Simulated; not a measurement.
Entries from a set of simulations; values are calculated unless marked as measured.

```json
{"subject": "How V(100) screens a field", "lattice_ang": [[3.02, 0.0, 0.0], [0.0, 3.02, 0.0], [0.0, 0.0, 30.08]], "atoms": [["V", 0.0, 0.0, 0.2992], ["V", 0.5, 0.5, 0.3494], ["V", 0.0, 0.0, 0.3996], ["V", 0.5, 0.5, 0.4498], ["V", 0.0, 0.0, 0.5], ["V", 0.5, 0.5, 0.5502], ["V", 0.0, 0.0, 0.6004], ["V", 0.5, 0.5, 0.6506], ["V", 0.0, 0.0, 0.7008]], "method": "plane-wave DFT, PBE, built-in PAW (and 2 further levels or steps)", "program": "unnamed code", "settings_of_one_run": "cutoff 420 eV, 18×18×1 k-mesh, Fermi-Dirac occupations, smearing width 0.1 eV, metal V, face 100, 9 layers", "cost": "10 runs, 12 min in all on 4 threads of Arm Neoverse V2, shared host (the runs of this entry)", "notes": "This run has no spin polarisation, although V can carry a moment. The program’s warnings: xc potential rough in thin density. The atoms are held at bulk positions with the tabulated experimental lattice constant. The main runs have no spin polarisation; a magnetic state could lie lower and would change these results.", "results": {"work_function": "3.85 eV", "image_plane_upper_face": "2.25 Å", "induced_electrons_on_the_upper_face_over_eps_0e": "-0.998", "equivalent_conductor_thickness_p_eps_0ae": "16.6 Å", "inner_field_over_outer_field": "3.6e-4"}}
```

[Logs are printed without paths, hosts, clocks, repeated set-up lines and the standing remarks that a program may print on its own settings, such as how far it seeks lower states.]

[Hosts, paths, dates, database ids (printed as entryN), source tags and the programs' standing remarks are cut or masked in the printed files.]

[Maps of the electrostatic potential energy from the program leave out the sawtooth potential of an applied field or a dipole correction, so their vacuum need not be flat; planar profiles and work functions include it.]
